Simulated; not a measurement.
## Simulated STM of Ag(332)

Wanted: filled- and empty-state images of Ag(332).

Program: an electronic-structure code. Level of theory: plane-wave DFT, PBEsol, built-in PAW, in the first sound run; inputs show where later runs differ. Results are calculated unless marked as measured.

**1. Set-up**

The cell holds 21 atoms: 21 Ag. Its edges and angles: a = 2.892 Å, b = 13.565 Å, c = 25.720 Å, α = 90.0°, β = 90.0°, γ = 90.0°. Vacuum lies along c.

**2. Relaxation**

The structure is relaxed first, because levels and dipoles at a surface follow the positions of the outer atoms.

input.yaml

```yaml
crystal:
  lattice:
    - [2.89206674, 0.0, 0.0]
    - [0.0, 13.56499539, 0.0]
    - [0.0, 0.0, 25.7199092989]
  atoms:
    - { symbol: Ag, position: [0.5, 0.54545455, 0.3304832805] }
    - { symbol: Ag, position: [0.0, 0.72727273, 0.3474349525] }
    - { symbol: Ag, position: [0.5, 0.90909091, 0.3643866244] }
    - { symbol: Ag, position: [0.0, 0.09090909, 0.3813382964] }
    - { symbol: Ag, position: [0.5, 0.27272727, 0.3982899683] }
    - { symbol: Ag, position: [0.0, 0.45454545, 0.4152416403] }
    - { symbol: Ag, position: [0.5, 0.63636364, 0.4321933122] }
    - { symbol: Ag, position: [0.0, 0.81818182, 0.4491449842] }
    - { symbol: Ag, position: [0.5, 0.0, 0.4660966561] }
    - { symbol: Ag, position: [0.0, 0.18181818, 0.4830483281] }
    - { symbol: Ag, position: [0.5, 0.36363636, 0.5] }
    - { symbol: Ag, position: [0.0, 0.54545455, 0.5169516719] }
    - { symbol: Ag, position: [0.5, 0.72727273, 0.5339033439] }
    - { symbol: Ag, position: [0.0, 0.90909091, 0.5508550158] }
    - { symbol: Ag, position: [0.5, 0.09090909, 0.5678066878] }
    - { symbol: Ag, position: [0.0, 0.27272727, 0.5847583597] }
    - { symbol: Ag, position: [0.5, 0.45454545, 0.6017100317] }
    - { symbol: Ag, position: [0.0, 0.63636364, 0.6186617036] }
    - { symbol: Ag, position: [0.5, 0.81818182, 0.6356133756] }
    - { symbol: Ag, position: [0.0, 0.0, 0.6525650475] }
    - { symbol: Ag, position: [0.5, 0.18181818, 0.6695167195] }
kpoints:
  mp_grid: { grid: [10, 2, 1] }
hamiltonian:
  xc: pbesol
scf:
  occupations: { method: fermi_dirac, width: 0.1 }
  convergence: { dr2_threshold: 1.0e-08 }
efield:
  axis: 3
  dipole_correction: true
  ramp_position: 0.97
  ramp_width: 0.06
relax:
  f_tol: 0.015
  max_steps: 90
  constraints: [{ sites: [0, 1, 2, 3, 4, 5, 6] }]
output:
  write_potential: true
  write_density: true
  volumetric_format: npy
```

Started as:

```sh
$ dft run input.yaml --threads 4 --pin off --max-ram 12288MiB --backend cpu --events-out ev --progress --plain --runs-dir out
```

Numbers of over 12 decimals in the logs are rounded to 6 here.

Log:

```text
Engine: dft, aarch64-unknown-linux-gnu
Pseudopotentials: kind: paw
Pseudopotential: Ag, paw, valence charge 19, recommended cutoff 420 eV (normal), Ag.paw
Functional definition: PBEsol
  exchange = pbesol_x
  correlation = pbesol_c
Crystal: 21 atoms, lattice volume = 1009.014 Å³
Basis set: ecut = 420 eV, 19697 PW (Γ), exchange–correlation on 40×192×360 points (8 copies of the dense FFT grid, shifted against one another)
Bands: 240, of which v1, the nominal top of the filled ones, is band 200 counted from 1 (199 counted from 0)
Symmetry: 2 space group operations
k-points: 12 of 20
Non-local potential: Ag, projectors of the file, l = 0: 3, l = 1: 2, l = 2: 2, l = 3: 1
PAW form: soft (Blöchl's): semilocal exchange-correlation on the pseudo side does not see the compensation charge
PAW frozen core: Ag, regenerated for the run's functional, and the local potential with it (the file was generated under x = pbe(κ = 0.804, μ = 0.219515), c = pbe(β = 0.066725))
PAW one-centre angular grid: Ag, 590 points (default); XC on 64 Gauss nodes
Initial density: superposition of atomic densities (neutral atoms: chi_scale 0, normalization atom), corrected by the library's trained network
Initial wavefunctions: pseudopotential atomic-orbital guess
Functional: x = pbesol(κ = 0.804, μ = 0.123457), c = pbesol(β = 0.046)
SCF iter   1: F=—  HF=-157961.676089 eV  |F-HF|=—  |Δ(HF+E_count)|=         —  Δρ=5.22e-3  dr2=2.82e-1  ethr=1.77e-3  p=0.000 e·Å  D=4.95e-10 V/Å  ΔV_dip=-0.00 eV  dr2_dipole=1.55e-9  V_vac-E_F(+/−)=4.41/4.41 eV  ⟨swp⟩=6.8  Hψ=11512  notcnv=0  defer=212
efield: sawtooth ramp at fractional position 0.9700 (set: `efield.ramp_position`, or a place that a band, a saddle search or an elastic batch's reference lends), width 0.0600; the density the first Hamiltonian is built on has a dipole p = 0.000 e·Å; the dipole correction subtracts the counter field D = 4.95e-10 V/Å, which shifts the + side's vacuum level by -0.00 eV against the − side's; the planar-averaged density in the ramp window peaks in size at 1.1e-6 e/Å³
preconditioner: auto → LDOS  [metal: Δε(μ)=0.083 eV  Ē_g=8.989 eV  σ=0.100 eV  W_gap=0.20  n_scr=182 (ndim 8)  ℏωp=17.8 eV  f_vac=0.598  D(μ)=7.86/eV (n_scr^D=40)  β→1.0]
SCF iter   2: F=—  HF=-157961.760469 eV  |F-HF|=—  |Δ(HF+E_count)|=   8.44e-2  Δρ=7.77e-3  dr2=4.80e-1  ethr=7.06e-5  p=0.000 e·Å  D=1.96e-6 V/Å  ΔV_dip=-0.00 eV  dr2_dipole=1.00e-7  V_vac-E_F(+/−)=4.49/4.49 eV  ⟨swp⟩=2.5  Hψ=5951  notcnv=0  defer=297
SCF iter   3: F=—  HF=-157961.620908 eV  |F-HF|=—  |Δ(HF+E_count)|=   1.40e-1  Δρ=7.46e-4  dr2=4.60e-3  ethr=7.06e-5  p=0.000 e·Å  D=2.74e-6 V/Å  ΔV_dip=-0.00 eV  dr2_dipole=6.15e-9  V_vac-E_F(+/−)=4.46/4.46 eV  ⟨swp⟩=2.2  Hψ=5067  notcnv=0  defer=297
SCF iter   4: F=—  HF=-157961.618952 eV  |F-HF|=—  |Δ(HF+E_count)|=   1.96e-3  Δρ=9.87e-5  dr2=1.10e-4  ethr=1.15e-6  p=-0.000 e·Å  D=-1.48e-6 V/Å  ΔV_dip=0.00 eV  dr2_dipole=3.44e-9  V_vac-E_F(+/−)=4.46/4.46 eV  ⟨swp⟩=3.8  Hψ=6834  notcnv=0  defer=293
SCF iter   5: F=—  HF=-157961.618970 eV  |F-HF|=—  |Δ(HF+E_count)|=   1.80e-5  Δρ=4.97e-5  dr2=2.19e-5  ethr=2.75e-8  p=0.000 e·Å  D=1.53e-6 V/Å  ΔV_dip=-0.00 eV  dr2_dipole=6.23e-11  V_vac-E_F(+/−)=4.46/4.46 eV  ⟨swp⟩=2.2  Hψ=4853  notcnv=0  defer=293
SCF iter   6: F=—  HF=-157961.618953 eV  |F-HF|=—  |Δ(HF+E_count)|=   1.70e-5  Δρ=8.45e-6  dr2=6.49e-7  ethr=5.48e-9  p=0.000 e·Å  D=1.16e-7 V/Å  ΔV_dip=-0.00 eV  dr2_dipole=2.87e-12  V_vac-E_F(+/−)=4.46/4.46 eV  ⟨swp⟩=2.0  Hψ=4600  notcnv=0  defer=274
SCF iter   7: F=—  HF=-157961.618953 eV  |F-HF|=—  |Δ(HF+E_count)|=   2.08e-7  Δρ=3.10e-6  dr2=1.11e-7  ethr=1.63e-10  p=0.000 e·Å  D=2.72e-7 V/Å  ΔV_dip=-0.00 eV  dr2_dipole=1.07e-11  V_vac-E_F(+/−)=4.46/4.46 eV  ⟨swp⟩=3.2  Hψ=5394  notcnv=0  defer=274
SCF iter   8: F=-157961.618953 eV  HF=-157961.618953 eV  |F-HF|=2.65e-8  |Δ(HF+E_count)|=   7.92e-8  Δρ=8.45e-7  dr2=9.28e-9  ethr=2.51e-12  p=0.000 e·Å  D=7.11e-8 V/Å  ΔV_dip=-0.00 eV  dr2_dipole=5.63e-14  V_vac-E_F(+/−)=4.46/4.46 eV  ⟨swp⟩=7.1  Hψ=17985  notcnv=0
SCF 1 converged in 8 iterations: F = -157961.618953 eV  dr2 = 9.28e-9
  greatest PAW one-centre occupation: 1.001 electrons in one spin orbital (limit 2), on the Ag atom at site 15 (counted from 0), in its partial waves of l = 0
relax step   1: F+E_penalty+E_count = -157961.61895289 eV  Δ(F+E_penalty+E_count) = +0.000e0 eV  max|allowed force component| = 4.699e-1 eV/Å  Δτ_max = 0.0000 Å  (8 SCF iters, accepted)
Initial density: handed on by an earlier stage of this run
Initial wavefunctions: those handed on with the density
iter 1 solved again at ethr=2.82e-5 eV; its pass at ethr=3.10e-3 eV (dr2=1.13e-1 eV) is discarded
SCF iter   1: F=—  HF=-157961.759562 eV  |F-HF|=—  |Δ(HF+E_count)|=         —  Δρ=3.05e-3  dr2=9.91e-2  ethr=2.82e-5  p=0.000 e·Å  D=6.57e-8 V/Å  ΔV_dip=-0.00 eV  dr2_dipole=5.28e-4  V_vac-E_F(+/−)=4.45/4.45 eV  ⟨swp⟩=2.0  Hψ=10850  notcnv=0  defer=283
efield: sawtooth ramp at fractional position 0.9700 (set: `efield.ramp_position`, or a place that a band, a saddle search or an elastic batch's reference lends), width 0.0600; the density the first Hamiltonian is built on has a dipole p = 0.000 e·Å; the dipole correction subtracts the counter field D = 6.57e-8 V/Å, which shifts the + side's vacuum level by -0.00 eV against the − side's; the planar-averaged density in the ramp window peaks in size at 8.0e-8 e/Å³
preconditioner: auto → LDOS  [metal: Δε(μ)=0.023 eV  Ē_g=9.089 eV  σ=0.100 eV  W_gap=0.06  n_scr=182 (ndim 8)  ℏωp=17.8 eV  f_vac=0.603  D(μ)=7.64/eV (n_scr^D=36)  β→1.0]
SCF iter   2: F=—  HF=-157961.758458 eV  |F-HF|=—  |Δ(HF+E_count)|=   1.10e-3  Δρ=3.16e-3  dr2=1.27e-1  ethr=2.48e-5  p=-0.016 e·Å  D=-2.82e-3 V/Å  ΔV_dip=0.07 eV  dr2_dipole=1.10e-2  V_vac-E_F(+/−)=4.53/4.46 eV  ⟨swp⟩=2.0  Hψ=5052  notcnv=0  defer=283
SCF iter   3: F=—  HF=-157961.726647 eV  |F-HF|=—  |Δ(HF+E_count)|=   3.18e-2  Δρ=5.27e-4  dr2=4.66e-3  ethr=2.48e-5  p=-0.002 e·Å  D=-2.74e-4 V/Å  ΔV_dip=0.01 eV  dr2_dipole=7.52e-4  V_vac-E_F(+/−)=4.46/4.45 eV  ⟨swp⟩=2.0  Hψ=4821  notcnv=0  defer=283
SCF iter   4: F=—  HF=-157961.726396 eV  |F-HF|=—  |Δ(HF+E_count)|=   2.51e-4  Δρ=3.50e-4  dr2=1.04e-3  ethr=1.17e-6  p=-0.001 e·Å  D=-2.00e-4 V/Å  ΔV_dip=0.01 eV  dr2_dipole=1.15e-5  V_vac-E_F(+/−)=4.46/4.45 eV  ⟨swp⟩=2.0  Hψ=4860  notcnv=0  defer=283
SCF iter   5: F=—  HF=-157961.726125 eV  |F-HF|=—  |Δ(HF+E_count)|=   2.71e-4  Δρ=6.80e-5  dr2=5.99e-5  ethr=2.60e-7  p=-0.000 e·Å  D=-8.64e-5 V/Å  ΔV_dip=0.00 eV  dr2_dipole=2.88e-6  V_vac-E_F(+/−)=4.46/4.45 eV  ⟨swp⟩=2.2  Hψ=4857  notcnv=0  defer=283
[...]
efield: sawtooth ramp at fractional position 0.9700 (set: `efield.ramp_position`, or a place that a band, a saddle search or an elastic batch's reference lends), width 0.0600; the density the first Hamiltonian is built on has a dipole p = -0.004 e·Å; the dipole correction subtracts the counter field D = -7.37e-4 V/Å, which shifts the + side's vacuum level by +0.02 eV against the − side's; the planar-averaged density in the ramp window peaks in size at 9.8e-8 e/Å³
preconditioner: auto → LDOS  [metal: Δε(μ)=0.040 eV  Ē_g=9.130 eV  σ=0.100 eV  W_gap=0.10  n_scr=182 (ndim 8)  ℏωp=17.8 eV  f_vac=0.606  D(μ)=7.49/eV (n_scr^D=36)  β→1.0]
SCF iter   2: F=—  HF=-157961.748676 eV  |F-HF|=—  |Δ(HF+E_count)|=   1.24e-4  Δρ=2.28e-4  dr2=8.19e-4  ethr=1.84e-7  p=-0.003 e·Å  D=-5.80e-4 V/Å  ΔV_dip=0.01 eV  dr2_dipole=1.37e-4  V_vac-E_F(+/−)=4.46/4.44 eV  ⟨swp⟩=2.8  Hψ=6166  notcnv=0  defer=294
SCF iter   3: F=—  HF=-157961.748502 eV  |F-HF|=—  |Δ(HF+E_count)|=   1.75e-4  Δρ=4.55e-5  dr2=2.65e-5  ethr=1.84e-7  p=-0.004 e·Å  D=-7.29e-4 V/Å  ΔV_dip=0.02 eV  dr2_dipole=3.59e-6  V_vac-E_F(+/−)=4.46/4.44 eV  ⟨swp⟩=2.2  Hψ=4182  notcnv=0  defer=294
SCF iter   4: F=—  HF=-157961.748496 eV  |F-HF|=—  |Δ(HF+E_count)|=   6.24e-6  Δρ=4.77e-5  dr2=2.05e-5  ethr=6.65e-9  p=-0.004 e·Å  D=-7.16e-4 V/Å  ΔV_dip=0.02 eV  dr2_dipole=1.83e-7  V_vac-E_F(+/−)=4.46/4.44 eV  ⟨swp⟩=2.8  Hψ=5508  notcnv=0  defer=294
SCF iter   5: F=—  HF=-157961.748491 eV  |F-HF|=—  |Δ(HF+E_count)|=   4.86e-6  Δρ=6.40e-6  dr2=6.05e-7  ethr=5.13e-9  p=-0.004 e·Å  D=-7.31e-4 V/Å  ΔV_dip=0.02 eV  dr2_dipole=4.34e-8  V_vac-E_F(+/−)=4.46/4.44 eV  ⟨swp⟩=2.0  Hψ=4789  notcnv=0  defer=294
SCF iter   6: F=—  HF=-157961.748491 eV  |F-HF|=—  |Δ(HF+E_count)|=   9.12e-8  Δρ=1.47e-6  dr2=2.65e-8  ethr=1.52e-10  p=-0.004 e·Å  D=-7.33e-4 V/Å  ΔV_dip=0.02 eV  dr2_dipole=8.52e-10  V_vac-E_F(+/−)=4.46/4.44 eV  ⟨swp⟩=2.0  Hψ=4829  notcnv=0  defer=294
SCF iter   7: F=-157961.748491 eV  HF=-157961.748491 eV  |F-HF|=5.27e-9  |Δ(HF+E_count)|=   1.25e-8  Δρ=3.27e-7  dr2=2.01e-9  ethr=2.51e-12  p=-0.004 e·Å  D=-7.33e-4 V/Å  ΔV_dip=0.02 eV  dr2_dipole=6.83e-12  V_vac-E_F(+/−)=4.46/4.44 eV  ⟨swp⟩=8.3  Hψ=16902  notcnv=0
SCF 4 converged in 7 iterations: F = -157961.748491 eV  dr2 = 2.01e-9
relax step   4: F+E_penalty+E_count = -157961.74849068 eV  Δ(F+E_penalty+E_count) = -4.227e-4 eV  max|allowed force component| = 2.020e-3 eV/Å  Δτ_max = 0.0097 Å  (7 SCF iters, accepted)
NSCF: frozen V_eff on 12 k-points
the band table was solved once a step of the walk had ended and its energy, with any forces and stress, was formed, with the checks that follow a solve (13179 applications of the Hamiltonian). They found nothing against the state; the energy, forces and stress were not computed again (output.eigenvalues in the input reference)
WARN: The output density's exchange-correlation potential varies sharply where the density is thin. Do not read a vacuum level from v_tot or v_xc, or from such a field of the output density. On a cell that repeats whose density bears no net charge and no dipole along the vacuum's axis use v_es (v_loc + v_h of the components); under efield.dipole_correction with no amplitude use v_es + v_field, which holds any externa [...]
SCF converged after 7 iterations
Free energy (F): -157961.748491 eV
Harris-Foulkes:  -157961.748491 eV  (|F-HF|=5.27e-9)
Internal energy: -157961.509229 eV  (E = F + TS)
E sigma→0 (E₀):  -157961.628860 eV
Entropy (-TS):   -0.239261 eV (-11.393 meV/atom)
Fermi energy:    3.259881 eV
Dipole field:    D = -0.000731 V/Å  (p = -0.004076 e·Å, saw-weighted, corrected)
Work function:   Φ+ = 4.4588 eV   Φ− = 4.4400 eV
Levels:          The Fermi level and band energies are counted from a zero that moves with the ramp; work functions are not
--- Per-component energies (eV) ---
  E_band       = -10495.275339
  E_kinetic    = 11071.667997
  E_local      = -718392.569270  (includes V_loc(G=0)·N_el)
  E_nonlocal   = 1738.976942
  E_hartree    = 354320.996294
  E_xc         = -3847.528408
  E_vxc        = -4908.230543  (∫ρ·V_xc dr)
  E_paw        = -80532.253414  (= ΣΔE_a)
  E_vpaw       = -8647.101575  (= ΣTr[D̂ρ^β])
  E_aug_tail   = 0.006246  (compensation charges beyond the density's cutoff)
  E_efield     = 0.000001  (sawtooth field / dipole correction)
  E_vefield    = -0.021522  (∫n·V_field dr)
  E_ewald      = 277672.416861
  E_core_change = 6.777520  (= ΣΔE_core)
  E_smearing   = -0.239261  (= −TS)
  E_closure    = -0.000000  (closes the sum)
  Σ components = -157961.748491   (vs F -157961.748491, Δ=0.00e0)
--- Forces (eV/Å), atoms counted from 1 ---
  atom   1  Ag     0.00000000     0.18689312     0.45939032
  atom   2  Ag     0.00000000    -0.07464633     0.07435128
  atom   3  Ag     0.00000000     0.00025991     0.00266310
  atom   4  Ag     0.00000000     0.00683199    -0.01794310
  atom   5  Ag     0.00000000     0.03561375    -0.05037001
  atom   6  Ag     0.00000000    -0.09648112    -0.28341183
  atom   7  Ag     0.00000000    -0.06332617    -0.19276346
  atom   8  Ag     0.00000000    -0.00021019     0.00000967
  atom   9  Ag     0.00000000     0.00017939     0.00065566
  atom  10  Ag     0.00000000     0.00083474     0.00013391
  atom  11  Ag     0.00000000     0.00093284     0.00105064
  atom  12  Ag     0.00000000    -0.00008766     0.00074638
  atom  13  Ag     0.00000000    -0.00003580    -0.00071117
  atom  14  Ag     0.00000000     0.00039460    -0.00009725
  atom  15  Ag     0.00000000     0.00105528     0.00201952
  atom  16  Ag     0.00000000     0.00000466     0.00105854
  atom  17  Ag     0.00000000     0.00093479     0.00124284
  atom  18  Ag     0.00000000    -0.00001391     0.00182281
  atom  19  Ag     0.00000000     0.00038871    -0.00014344
  atom  20  Ag     0.00000000     0.00100668     0.00074359
  atom  21  Ag     0.00000000    -0.00051982    -0.00044009
  max |Σ_I F_I| component: 9.45e-6 eV/Å
--- Band table (eV; the first three rows and the last of 12) ---
  k-point 0: bands = [... 196 lower, 0.9264, 0.9579, 0.9970, 1.4941, 1.8748, 1.9134, 2.5357, 2.9679, ... 36 higher]
  k-point 1: bands = [... 196 lower, 0.5190, 0.7073, 1.0722, 1.9180, 2.2589, 2.7328, 2.9061, 3.1022, ... 36 higher]
  k-point 2: bands = [... 196 lower, 1.2405, 1.3844, 1.4677, 1.8359, 2.2817, 2.2925, 2.8094, 3.2443, ... 36 higher]
  k-point 11: bands = [... 196 lower, 3.7184, 3.8233, 3.8412, 4.5556, 4.5752, 5.0677, 5.0719, 5.1255, ... 36 higher]
--- Relaxed structure (4 steps of the walk, 4 accepted, 0 SCFs on fresh bases) ---
  F+E_penalty+E_count = -157961.74849068 eV   max|allowed force component| = 2.020e-3 eV/Å
  atoms:
    - { symbol: Ag, position: [0.5, 0.545455, 0.3304832805] }
    - { symbol: Ag, position: [0.0, 0.727273, 0.3474349525] }
    - { symbol: Ag, position: [0.5, 0.909091, 0.3643866244] }
    - { symbol: Ag, position: [0.0, 0.090909, 0.3813382964] }
    - { symbol: Ag, position: [0.5, 0.272727, 0.3982899683] }
    - { symbol: Ag, position: [0.0, 0.454545, 0.4152416403] }
    - { symbol: Ag, position: [0.5, 0.636364, 0.4321933122] }
    - { symbol: Ag, position: [0.0, 0.818503, 0.446832] }
    - { symbol: Ag, position: [0.5, 0.00155725, 0.463654] }
    - { symbol: Ag, position: [0.0, 0.185162, 0.480819] }
    - { symbol: Ag, position: [0.5, 0.365109, 0.498582] }
    - { symbol: Ag, position: [0.0, 0.545769, 0.514977] }
    - { symbol: Ag, position: [0.5, 0.728207, 0.529965] }
    - { symbol: Ag, position: [0.0, 0.910141, 0.545779] }
    - { symbol: Ag, position: [0.5, 0.093319, 0.561644] }
    - { symbol: Ag, position: [0.0, 0.279421, 0.582899] }
    - { symbol: Ag, position: [0.5, 0.459156, 0.598632] }
    - { symbol: Ag, position: [0.0, 0.639688, 0.613627] }
    - { symbol: Ag, position: [0.5, 0.819116, 0.629007] }
    - { symbol: Ag, position: [0.0, -0.00219075, 0.644768] }
    - { symbol: Ag, position: [0.5, 0.175097, 0.659193] }
```

Wall time 5.5 min (4 threads of Arm Neoverse V2, shared host); peak memory 5 GiB.

Relaxation path:

```
step  energy less that of the first step (eV)  largest force component (eV/Å)
   1                                   0.0000                          0.4699
   2                                  -0.1072                          0.1077
   3                                  -0.1291                          0.0182
   4                                  -0.1295                          0.0020
```

The run keeps the 2 symmetry operations that it works with, so distortions that break them were not tested.

The atoms that moved most (Å):

```
atom     dx      dy      dz  length
Ag21  0.000  -0.091  -0.266   0.281
Ag20  0.000  -0.030  -0.201   0.203
Ag19  0.000   0.013  -0.170   0.170
Ag15  0.000   0.033  -0.159   0.162
Ag18  0.000   0.045  -0.129   0.137
Ag14  0.000   0.014  -0.131   0.131
Ag16  0.000   0.091  -0.048   0.103
Ag13  0.000   0.013  -0.101   0.102
```

This step gave:

| Item | Value |
| --- | --- |
| energy at zero smearing | -157961.6289 eV |
| work function, upper face | 4.459 eV |
| dipole along the normal | -0.004076 e·Å |

The relaxation took 4 steps and lowered the energy by 0.13 eV; the largest force on the free atoms ends at 0.0020 eV/Å.

The work function of the upper face is 4.46 eV.

[end of part 1 of 3]

[Logs are printed without paths, hosts, clocks, repeated set-up lines and the standing remarks that a program may print on its own settings, such as how far it seeks lower states.]

[Hosts, paths, dates, database ids (printed as entryN), source tags and the programs' standing remarks are cut or masked in the printed files.]
